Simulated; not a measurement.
# The 1T-SnS2 monolayer between two gates

Aim: charge, voltage and capacitance of the 1T-SnS2 monolayer in a field-effect set-up.

Main program and level: unnamed code; plane-wave DFT, PBE-D3(BJ), built-in PAW.

**1. The structure**

The cell holds 3 atoms: 2 S and 1 Sn. Its edges and angles: a = 3.700 Å, b = 3.700 Å, c = 34.615 Å, α = 90.0°, β = 90.0°, γ = 120.0°. Vacuum lies along c.

Structure file:

```cif
data_structure
_symmetry_space_group_name_H-M 'P 1'
_symmetry_Int_Tables_number 1
_cell_length_a 3.7000
_cell_length_b 3.7000
_cell_length_c 34.6152
_cell_angle_alpha 90.000
_cell_angle_beta 90.000
_cell_angle_gamma 120.000
_cell_volume 410.39
loop_
_atom_site_label
_atom_site_type_symbol
_atom_site_fract_x
_atom_site_fract_y
_atom_site_fract_z
_atom_site_occupancy
S1 S 0.66667 0.33333 0.47378 1
Sn2 Sn 0.00000 0.00000 0.50000 1
S3 S 0.33333 0.66667 0.52622 1
```

**2. Relaxation**

The starting cell is a guess, so the in-plane lattice and the atoms are relaxed first, with the slab cut off from its images along the normal.

Input file input.yaml:

```yaml
crystal:
  lattice:
    - [3.7, 0.0, 0.0]
    - [-1.85, 3.204293994, 0.0]
    - [0.0, 0.0, 34.6151668408]
  atoms:
    - { symbol: S, position: [0.6666666667, 0.3333333333, 0.4737807585] }
    - { symbol: Sn, position: [0.0, 0.0, 0.5] }
    - { symbol: S, position: [0.3333333333, 0.6666666667, 0.5262192415] }
  periodic: [true, true, false]
kpoints:
  mp_grid: { grid: [12, 12, 1] }
hamiltonian:
  xc: pbe
  dispersion: d3bj
scf:
  occupations: { method: fermi_dirac, width: 0.05 }
  convergence: { dr2_threshold: 1.0e-09 }
relax:
  f_tol: 0.004
  max_steps: 90
  cell: {}
output:
  write_potential: true
  write_density: true
  volumetric_format: npy
```

On the command line:

```
dft run input.yaml --threads 4 --pin off --max-ram 8192MiB --backend cpu --events-out ev --progress --plain --runs-dir out
```

Numbers of over 12 decimals in the logs are rounded to 6 here.

The log of the run:

```text
Warning: relax.cell: scf.convergence.dr2_threshold = 1e-9 eV is looser than the 2.1490253459e-10 eV advised for a relaxation that steers and ends on the stress (1e-10 eV for each atom of the cell: 3, times the square of relax.cell.stress_2d_tol = 0.05 N/m over 11.8 Å (the atoms' height at the walk's start and 5 Å past either face), 4.232e-2 GPa, over a crystal's default 0.05). What an SCF threshold leaves in a stress goes as its square root, and in the free energy as the threshold itself, and one threshold admits the most on a small cell: [figures from the program's tests cut] Set scf.convergence.dr2_threshold to 2.1490253459e-10 eV or tighter. [rest of the remark cut]
Engine: dft, x86_64-unknown-linux-gnu
Pseudopotentials: kind: paw
Pseudopotential: S, paw, valence charge 6, recommended cutoff 420 eV (normal), S.paw
Pseudopotential: Sn, paw, valence charge 14, recommended cutoff 420 eV (normal), Sn.paw
Functional definition: PBE
  parameter kappa = 0.804
  parameter beta = 0.066725
  exchange = pbe_x(kappa = kappa, mu = beta*pi^2/3)
  correlation = pbe_c(beta = beta)
Crystal: 3 atoms, lattice volume = 410.394 Å³
Basis set: ecut = 420 eV, 8011 PW (Γ), exchange–correlation on 50×50×480 points (8 copies of the dense FFT grid, shifted against one another)
Bands: 17, of which v1, the nominal top of the filled ones, is band 13 counted from 1 (12 counted from 0)
Symmetry: 12 space group operations
Space group: P-3m1 (ITA 164), of the structure as read, at distance tolerance 7.4e-5 Å
k-points: 19 of 144
Non-local potential: S, projectors of the file, l = 0: 2, l = 1: 2, l = 2: 2
Non-local potential: Sn, projectors of the file, l = 0: 2, l = 1: 2, l = 2: 2, l = 3: 2
PAW form: soft (Blöchl's): semilocal exchange-correlation on the pseudo side does not see the compensation charge
PAW one-centre angular grid: S, 110 points (default); XC on 64 Gauss nodes
PAW one-centre angular grid: Sn, 590 points (default); XC on 64 Gauss nodes
Initial density: superposition of atomic densities (neutral atoms: chi_scale 0, normalization atom), corrected by the library's trained network
Initial wavefunctions: pseudopotential atomic-orbital guess
Functional: x = pbe(κ = 0.804, μ = 0.219515), c = pbe(β = 0.066725)
SCF iter   1: F=—  HF=-7826.616416 eV  |F-HF|=—  |Δ(HF+E_count)|=         —  Δρ=1.85e-3  dr2=1.98e-2  ethr=1.77e-3  ⟨swp⟩=16.5  Hψ=3668  notcnv=0
preconditioner: auto → Resta (q_TF=auto, 1.723 Å⁻¹)  ε∞=1.3  [insulator: Δε(μ)=1.723 eV  Ē_g=17.018 eV  σ=0.050 eV  W_gap=1.00  n_scr=18 (ndim 8)  ℏωp=9.3 eV  f_vac=0.825  D(μ)=0.00/eV (n_scr^D=0)  ε∞_Penn≈1.3  vacuum switching on, ρ_ref=2.1e-2 e/Å³]
SCF iter   2: F=—  HF=-7826.608897 eV  |F-HF|=—  |Δ(HF+E_count)|=   7.52e-3  Δρ=6.13e-4  dr2=1.10e-3  ethr=7.63e-5  ⟨swp⟩=4.0  Hψ=1016  notcnv=0
SCF iter   3: F=—  HF=-7826.608819 eV  |F-HF|=—  |Δ(HF+E_count)|=   7.78e-5  Δρ=2.66e-4  dr2=1.81e-4  ethr=4.25e-6  ⟨swp⟩=3.6  Hψ=750  notcnv=0
SCF iter   4: F=—  HF=-7826.609102 eV  |F-HF|=—  |Δ(HF+E_count)|=   2.83e-4  Δρ=3.49e-5  dr2=4.52e-6  ethr=6.96e-7  ⟨swp⟩=3.7  Hψ=689  notcnv=0
SCF iter   5: F=—  HF=-7826.609110 eV  |F-HF|=—  |Δ(HF+E_count)|=   8.30e-6  Δρ=8.24e-6  dr2=2.49e-7  ethr=1.74e-8  ⟨swp⟩=3.6  Hψ=792  notcnv=0
SCF iter   6: F=—  HF=-7826.609137 eV  |F-HF|=—  |Δ(HF+E_count)|=   2.65e-5  Δρ=2.36e-6  dr2=1.15e-8  ethr=9.58e-10  ⟨swp⟩=3.4  Hψ=638  notcnv=0
SCF iter   7: F=-7826.609137 eV  HF=-7826.609137 eV  |F-HF|=7.28e-12  |Δ(HF+E_count)|=   1.18e-8  Δρ=3.80e-7  dr2=7.17e-10  ethr=3.85e-12  ⟨swp⟩=14.4  Hψ=3056  notcnv=0
SCF 1 converged in 7 iterations: F = -7826.609137 eV  dr2 = 7.17e-10
  greatest PAW one-centre occupation: 0.994 electrons in one spin orbital (limit 2), on the Sn atom at site 1 (counted from 0), in its partial waves of l = 2
relax step   1: F+E_penalty+E_count = -7826.60913682 eV  Δ(F+E_penalty+E_count) = +0.000e0 eV  max|allowed force component| = 6.160e0 eV/Å  Δτ_max = 0.0000 Å  P = +24.793 N/m  Ω = 410.394 Å³  fix = [c, alpha, beta]  reactions: c +0.000 N/m  (7 SCF iters, accepted)
Crystal: 3 atoms, lattice volume = 419.090 Å³
Basis set: ecut = 420 eV, 8251 PW (Γ), exchange–correlation on 50×50×480 points (8 copies of the dense FFT grid, shifted against one another)
Initial density: handed on by an earlier stage of this run
Initial wavefunctions: those handed on with the density
iter 1 solved again at ethr=6.40e-4 eV; its pass at ethr=3.10e-3 eV (dr2=1.66e-1 eV) is discarded
SCF iter   1: F=—  HF=-7828.835390 eV  |F-HF|=—  |Δ(HF+E_count)|=         —  Δρ=4.94e-3  dr2=1.64e-1  ethr=6.40e-4  ⟨swp⟩=1.9  Hψ=3187  notcnv=0
preconditioner: auto → Resta (q_TF=auto, 1.717 Å⁻¹)  ε∞=1.3  [insulator: Δε(μ)=1.914 eV  Ē_g=16.539 eV  σ=0.050 eV  W_gap=1.00  n_scr=18 (ndim 8)  ℏωp=9.2 eV  f_vac=0.819  D(μ)=0.00/eV (n_scr^D=0)  ε∞_Penn≈1.3  vacuum switching on, ρ_ref=2.0e-2 e/Å³]
SCF iter   2: F=—  HF=-7828.795930 eV  |F-HF|=—  |Δ(HF+E_count)|=   3.95e-2  Δρ=2.16e-3  dr2=1.24e-2  ethr=6.32e-4  ⟨swp⟩=4.1  Hψ=682  notcnv=0
SCF iter   3: F=—  HF=-7828.794459 eV  |F-HF|=—  |Δ(HF+E_count)|=   1.47e-3  Δρ=1.17e-3  dr2=2.30e-3  ethr=4.76e-5  ⟨swp⟩=2.7  Hψ=616  notcnv=0
SCF iter   4: F=—  HF=-7828.794584 eV  |F-HF|=—  |Δ(HF+E_count)|=   1.25e-4  Δρ=2.40e-4  dr2=1.58e-4  ethr=8.86e-6  ⟨swp⟩=2.3  Hψ=493  notcnv=0
SCF iter   5: F=—  HF=-7828.794575 eV  |F-HF|=—  |Δ(HF+E_count)|=   8.64e-6  Δρ=5.15e-5  dr2=9.85e-6  ethr=6.09e-7  ⟨swp⟩=3.4  Hψ=649  notcnv=0
SCF iter   6: F=—  HF=-7828.794525 eV  |F-HF|=—  |Δ(HF+E_count)|=   4.97e-5  Δρ=2.59e-5  dr2=3.57e-6  ethr=3.79e-8  ⟨swp⟩=3.2  Hψ=703  notcnv=0
SCF iter   7: F=—  HF=-7828.794522 eV  |F-HF|=—  |Δ(HF+E_count)|=   3.17e-6  Δρ=7.15e-6  dr2=2.42e-7  ethr=1.37e-8  ⟨swp⟩=2.9  Hψ=727  notcnv=0
SCF iter   8: F=—  HF=-7828.794547 eV  |F-HF|=—  |Δ(HF+E_count)|=   2.48e-5  Δρ=1.37e-6  dr2=6.76e-9  ethr=9.29e-10  ⟨swp⟩=3.1  Hψ=696  notcnv=0
SCF iter   9: F=-7828.794547 eV  HF=-7828.794547 eV  |F-HF|=7.46e-11  |Δ(HF+E_count)|=   4.09e-9  Δρ=1.41e-7  dr2=1.58e-10  ethr=3.85e-12  ⟨swp⟩=13.8  Hψ=3040  notcnv=0
SCF 2 converged in 9 iterations: F = -7828.794547 eV  dr2 = 1.58e-10
relax step   2: F+E_penalty+E_count = -7828.79454685 eV  Δ(F+E_penalty+E_count) = -2.185e0 eV  max|allowed force component| = 3.769e0 eV/Å  Δτ_max = 0.1936 Å  P = +10.169 N/m  Ω = 419.090 Å³  energy of the carried Pulay correction = -8.673e-4 eV  fix = [c, alpha, beta]  reactions: c +0.000 N/m  (9 SCF iters, accepted)
Crystal: 3 atoms, lattice volume = 418.505 Å³
Basis set: ecut = 420 eV, 8215 PW (Γ), exchange–correlation on 50×50×480 points (8 copies of the dense FFT grid, shifted against one another)
iter 1 solved again at ethr=4.12e-4 eV; its pass at ethr=3.10e-3 eV (dr2=1.07e-1 eV) is discarded
SCF iter   1: F=—  HF=-7829.887755 eV  |F-HF|=—  |Δ(HF+E_count)|=         —  Δρ=4.43e-3  dr2=1.00e-1  ethr=4.12e-4  ⟨swp⟩=2.3  Hψ=3291  notcnv=0
preconditioner: auto → Resta (q_TF=auto, 1.717 Å⁻¹)  ε∞=1.3  [insulator: Δε(μ)=1.810 eV  Ē_g=16.260 eV  σ=0.050 eV  W_gap=1.00  n_scr=18 (ndim 8)  ℏωp=9.3 eV  f_vac=0.809  D(μ)=0.00/eV (n_scr^D=0)  ε∞_Penn≈1.3  vacuum switching on, ρ_ref=1.9e-2 e/Å³]
SCF iter   2: F=—  HF=-7829.865279 eV  |F-HF|=—  |Δ(HF+E_count)|=   2.25e-2  Δρ=2.05e-3  dr2=1.27e-2  ethr=3.85e-4  ⟨swp⟩=3.4  Hψ=642  notcnv=0
SCF iter   3: F=—  HF=-7829.863974 eV  |F-HF|=—  |Δ(HF+E_count)|=   1.30e-3  Δρ=1.00e-3  dr2=2.47e-3  ethr=4.89e-5  ⟨swp⟩=2.4  Hψ=589  notcnv=0
SCF iter   4: F=—  HF=-7829.863893 eV  |F-HF|=—  |Δ(HF+E_count)|=   8.08e-5  Δρ=1.53e-4  dr2=6.69e-5  ethr=9.52e-6  ⟨swp⟩=2.8  Hψ=582  notcnv=0
SCF iter   5: F=—  HF=-7829.863984 eV  |F-HF|=—  |Δ(HF+E_count)|=   9.02e-5  Δρ=3.58e-5  dr2=3.62e-6  ethr=2.57e-7  ⟨swp⟩=3.1  Hψ=668  notcnv=0
SCF iter   6: F=—  HF=-7829.863986 eV  |F-HF|=—  |Δ(HF+E_count)|=   2.47e-6  Δρ=6.57e-6  dr2=1.43e-7  ethr=1.39e-8  ⟨swp⟩=3.4  Hψ=698  notcnv=0
SCF iter   7: F=—  HF=-7829.864010 eV  |F-HF|=—  |Δ(HF+E_count)|=   2.45e-5  Δρ=1.60e-6  dr2=4.84e-9  ethr=5.52e-10  ⟨swp⟩=3.0  Hψ=687  notcnv=0
SCF iter   8: F=-7829.864010 eV  HF=-7829.864010 eV  |F-HF|=1.84e-10  |Δ(HF+E_count)|=   5.50e-9  Δρ=1.41e-7  dr2=6.95e-11  ethr=3.85e-12  ⟨swp⟩=12.8  Hψ=2733  notcnv=0
SCF 3 converged in 8 iterations: F = -7829.864010 eV  dr2 = 6.95e-11
  greatest PAW one-centre occupation: 0.993 electrons in one spin orbital (limit 2), on the Sn atom at site 1 (counted from 0), in its partial waves of l = 2
relax step   3: F+E_penalty+E_count = -7829.86401049 eV  Δ(F+E_penalty+E_count) = -1.069e0 eV  max|allowed force component| = 1.728e0 eV/Å  Δτ_max = 0.1946 Å  P = +2.339 N/m  Ω = 418.505 Å³  energy of the carried Pulay correction = -8.096e-4 eV  fix = [c, alpha, beta]  reactions: c +0.000 N/m  (8 SCF iters, accepted)
[...]
relax step   4: F+E_penalty+E_count = -7830.16216651 eV  Δ(F+E_penalty+E_count) = -2.982e-1 eV  max|allowed force component| = 1.748e-1 eV/Å  Δτ_max = 0.1984 Å  P = -0.725 N/m  Ω = 406.721 Å³  energy of the carried Pulay correction = +3.718e-4 eV  fix = [c, alpha, beta]  reactions: c -0.000 N/m  (9 SCF iters, accepted)
[...]
relax step   5: F+E_penalty+E_count = -7830.16601894 eV  Δ(F+E_penalty+E_count) = -3.852e-3 eV  max|allowed force component| = 2.515e-2 eV/Å  Δτ_max = 0.0123 Å  P = -0.332 N/m  Ω = 405.409 Å³  energy of the carried Pulay correction = +5.054e-4 eV  fix = [c, alpha, beta]  reactions: c -0.000 N/m  (7 SCF iters, accepted)
[...]
relax step   6: F+E_penalty+E_count = -7830.16690455 eV  Δ(F+E_penalty+E_count) = -8.856e-4 eV  max|allowed force component| = 8.079e-3 eV/Å  Δτ_max = 0.0001 Å  P = -0.062 N/m  Ω = 403.483 Å³  energy of the carried Pulay correction = +7.024e-4 eV  fix = [c, alpha, beta]  reactions: c -0.000 N/m  (6 SCF iters, accepted)
[...]
relax step   7: F+E_penalty+E_count = -7830.16702548 eV  Δ(F+E_penalty+E_count) = -1.209e-4 eV  max|allowed force component| = 1.357e-3 eV/Å  Δτ_max = 0.0019 Å  P = -0.005 N/m  Ω = 402.821 Å³  energy of the carried Pulay correction = +7.703e-4 eV  fix = [c, alpha, beta]  reactions: c -0.000 N/m  (6 SCF iters, accepted)
Initial wavefunctions: pseudopotential atomic-orbital guess (no wavefunctions were taken with the density)
iter 1 solved again at ethr=1.38e-6 eV; its pass at ethr=3.10e-3 eV (dr2=3.59e-4 eV) is discarded
SCF iter   1: F=—  HF=-7830.166695 eV  |F-HF|=—  |Δ(HF+E_count)|=         —  Δρ=7.20e-6  dr2=2.84e-8  ethr=1.38e-6  ⟨swp⟩=4.7  Hψ=4560  notcnv=0
eigensolver tolerance schedule: the retry pair's looser diagonalisation over-reported the residual by 12661.67 of it (diagonalisation noise at an unbounded share of the residual, at the tolerance the schedule requests for it); recorded, not acted on — ethr = c·dr2/N_el stays at c = 1.0e-1
preconditioner: auto → Resta (q_TF=auto, 1.728 Å⁻¹)  ε∞=1.3  [insulator: Δε(μ)=1.576 eV  Ē_g=15.962 eV  σ=0.050 eV  W_gap=1.00  n_scr=18 (ndim 8)  ℏωp=9.4 eV  f_vac=0.800  D(μ)=0.00/eV (n_scr^D=0)  ε∞_Penn≈1.3  vacuum switching on, ρ_ref=1.8e-2 e/Å³]
SCF iter   2: F=—  HF=-7830.166710 eV  |F-HF|=—  |Δ(HF+E_count)|=   1.42e-5  Δρ=3.79e-6  dr2=8.80e-9  ethr=1.09e-10  ⟨swp⟩=5.4  Hψ=1221  notcnv=0
SCF iter   3: F=—  HF=-7830.166710 eV  |F-HF|=—  |Δ(HF+E_count)|=   2.76e-8  Δρ=1.33e-6  dr2=6.27e-9  ethr=3.38e-11  ⟨swp⟩=2.6  Hψ=598  notcnv=0
SCF iter   4: F=-7830.166710 eV  HF=-7830.166710 eV  |F-HF|=6.00e-11  |Δ(HF+E_count)|=   2.37e-9  Δρ=4.30e-7  dr2=4.25e-10  ethr=3.85e-12  ⟨swp⟩=13.6  Hψ=3343  notcnv=0
SCF 8 converged in 4 iterations: F = -7830.166710 eV  dr2 = 4.25e-10
relax step   8: F+E_penalty+E_count = -7830.16670956 eV  Δ(F+E_penalty+E_count) = +3.159e-4 eV  max|allowed force component| = 1.145e-3 eV/Å  Δτ_max = 0.0000 Å  P = -0.038 N/m  Ω = 402.821 Å³  fix = [c, alpha, beta]  reactions: c -0.000 N/m  stress off target by 3.80e-2 N/m on what of the cell is left free  SCF on the basis re-selected at this cell (its energy is not comparable with the rows above)  (4 SCF iters)
basis re-selected at this cell: Δ(F+E_penalty+E_count) = +3.159e-4 eV, ΔP = -0.033 N/m vs the last step (what re-selecting the basis moved, of the pressure what is left beyond the Pulay correction that the steps carried, after the strain that the cell walked since its last selection, with what the two solves' SCF thresholds leave and, on support functions, any second-order correction that the steps lacked; it is no m [...]
SCF converged after 4 iterations
Free energy (F): -7830.166710 eV
Harris-Foulkes:  -7830.166710 eV  (|F-HF|=6.00e-11)
Internal energy: -7830.166710 eV  (E = F + TS)
E sigma→0 (E₀):  -7830.166710 eV
Entropy (-TS):   -0.000000 eV (-0.000 meV/atom)
Fermi energy:    -5.950949 eV
--- Per-component energies (eV) ---
  E_band       = -458.834824
  E_kinetic    = 399.920416
  E_local      = -39753.377682  (includes V_loc(G=0)·N_el)
  E_nonlocal   = 26.941830
  E_hartree    = 19755.469858
  E_xc         = -574.351740
  E_vxc        = -268.248072  (∫ρ·V_xc dr)
  E_paw        = -5343.277481  (= ΣΔE_a)
  E_vpaw       = -375.012263  (= ΣTr[D̂ρ^β])
  E_aug_tail   = 0.000003  (compensation charges beyond the density's cutoff)
  E_ewald      = 17659.203350
  E_disp       = -0.695263  (pairwise vdW)
  E_smearing   = -0.000000  (= −TS)
  E_closure    = -0.000000  (closes the sum)
  Σ components = -7830.166710   (vs F -7830.166710, Δ=0.00e0)
--- Forces (eV/Å), atoms counted from 1 ---
  atom   1  S     -0.00000000    -0.00000000     0.00114489
  atom   2  Sn     0.00000000    -0.00000000     0.00000000
  atom   3  S      0.00000000     0.00000000    -0.00114489
  max |Σ_I F_I| component: 1.85e-17 eV/Å
--- 2D stress c σ (N/m, compression-positive) ---
       -0.038046       0.000000      -0.000000
        0.000000      -0.038046      -0.000000
       -0.000000      -0.000000      -0.000000
  P = ½ c Tr σ = -0.0380 N/m
--- Band table (eV; the first three rows and the last of 19) ---
  k-point 0: bands = [... 9 lower, -7.2350, -7.2350, -6.8581, -6.8581, -4.3387, -2.9092, -1.3063, -1.3063]
  k-point 1: bands = [... 9 lower, -7.5832, -7.4614, -7.1537, -6.7894, -4.0411, -2.5095, -1.4563, -1.1356]
  k-point 2: bands = [... 9 lower, -7.8805, -7.8345, -7.4956, -6.7720, -3.8193, -2.0736, -1.1095, -0.7321]
  k-point 18: bands = [... 9 lower, -10.2980, -9.8903, -7.4165, -7.4165, -4.1081, -0.6434, -0.6434, 0.7752]
  the weakly bound empty levels are not read free of the cell's end (no_gap_told)
--- Relaxed structure (7 steps of the walk, 7 accepted, 1 SCFs on fresh bases) ---
  F+E_penalty+E_count = -7830.16670956 eV   max|allowed force component| = 1.145e-3 eV/Å   (the final SCF, on the basis selected at the relaxed cell)
  cell:  # Å, volume = 402.8211 Å³
    - [3.665706, 0.0, 0]
    - [-1.832853, 3.174594, 0]
    - [0, 0, 34.6151668408]
  atoms:
    - { symbol: S, position: [0.666667, 0.333333, 0.457135] }
    - { symbol: Sn, position: [0, 0, 0.5] }
    - { symbol: S, position: [0.333333, 0.666667, 0.542865] }
```

Run time: 30 s. Hardware: 4 threads of Intel Xeon at 2.70GHz, shared host; peak memory 0.75 GiB.

Step by step:

| step | energy less that of the first step (eV) | largest force component (eV/Å) | volume (Å³) |
| --- | --- | --- | --- |
| 1 | 0.0000 | 6.1597 | 410.39 |
| 2 | -2.1854 | 3.7687 | 419.09 |
| 3 | -3.2549 | 1.7285 | 418.51 |
| 4 | -3.5530 | 0.1748 | 406.72 |
| 5 | -3.5569 | 0.0252 | 405.41 |
| 6 | -3.5578 | 0.0081 | 403.48 |
| 7 | -3.5579 | 0.0014 | 402.82 |
| 8* | -3.5576 | 0.0011 | 402.82 |

Relaxation steps marked * repeat the geometry before them on a plane-wave basis chosen anew for their cell, so energy and pressure can jump there.

The run keeps the 12 symmetry operations that it works with, so distortions that break them were not tested.

| cell as run | before | after | change |
| --- | --- | --- | --- |
| a (Å) | 3.700 | 3.666 | -0.9 % |
| b (Å) | 3.700 | 3.666 | -0.9 % |

The atoms that moved most (Å, along periodic axes as changes of fractional coordinates times the final cell, across vacuum about the mean position):

| atom | dx | dy | dz | length |
| --- | --- | --- | --- | --- |
| S1 | 0.000 | 0.000 | -0.576 | 0.576 |
| S3 | 0.000 | 0.000 | 0.576 | 0.576 |

Final coordinates:

```cif
data_structure
_symmetry_space_group_name_H-M 'P 1'
_symmetry_Int_Tables_number 1
_cell_length_a 3.6657
_cell_length_b 3.6657
_cell_length_c 34.6152
_cell_angle_alpha 90.000
_cell_angle_beta 90.000
_cell_angle_gamma 120.000
_cell_volume 402.82
loop_
_atom_site_label
_atom_site_type_symbol
_atom_site_fract_x
_atom_site_fract_y
_atom_site_fract_z
_atom_site_occupancy
S1 S 0.66667 0.33333 0.45713 1
Sn2 Sn 0.00000 0.00000 0.50000 1
S3 S 0.33333 0.66667 0.54287 1
```

The lattice constant a goes from 3.700 to 3.666 Å.

(Part 1 of 3 ends here.)

[Logs are printed without paths, hosts, clocks, repeated set-up lines and the standing remarks that a program may print on its own settings, such as how far it seeks lower states.]

[Hosts, paths, dates, database ids (printed as entryN), source tags and the programs' standing remarks are cut or masked in the printed files.]

[Maps of the electrostatic potential energy from the program leave out the sawtooth potential of an applied field or a dipole correction, so their vacuum need not be flat; planar profiles and work functions include it.]
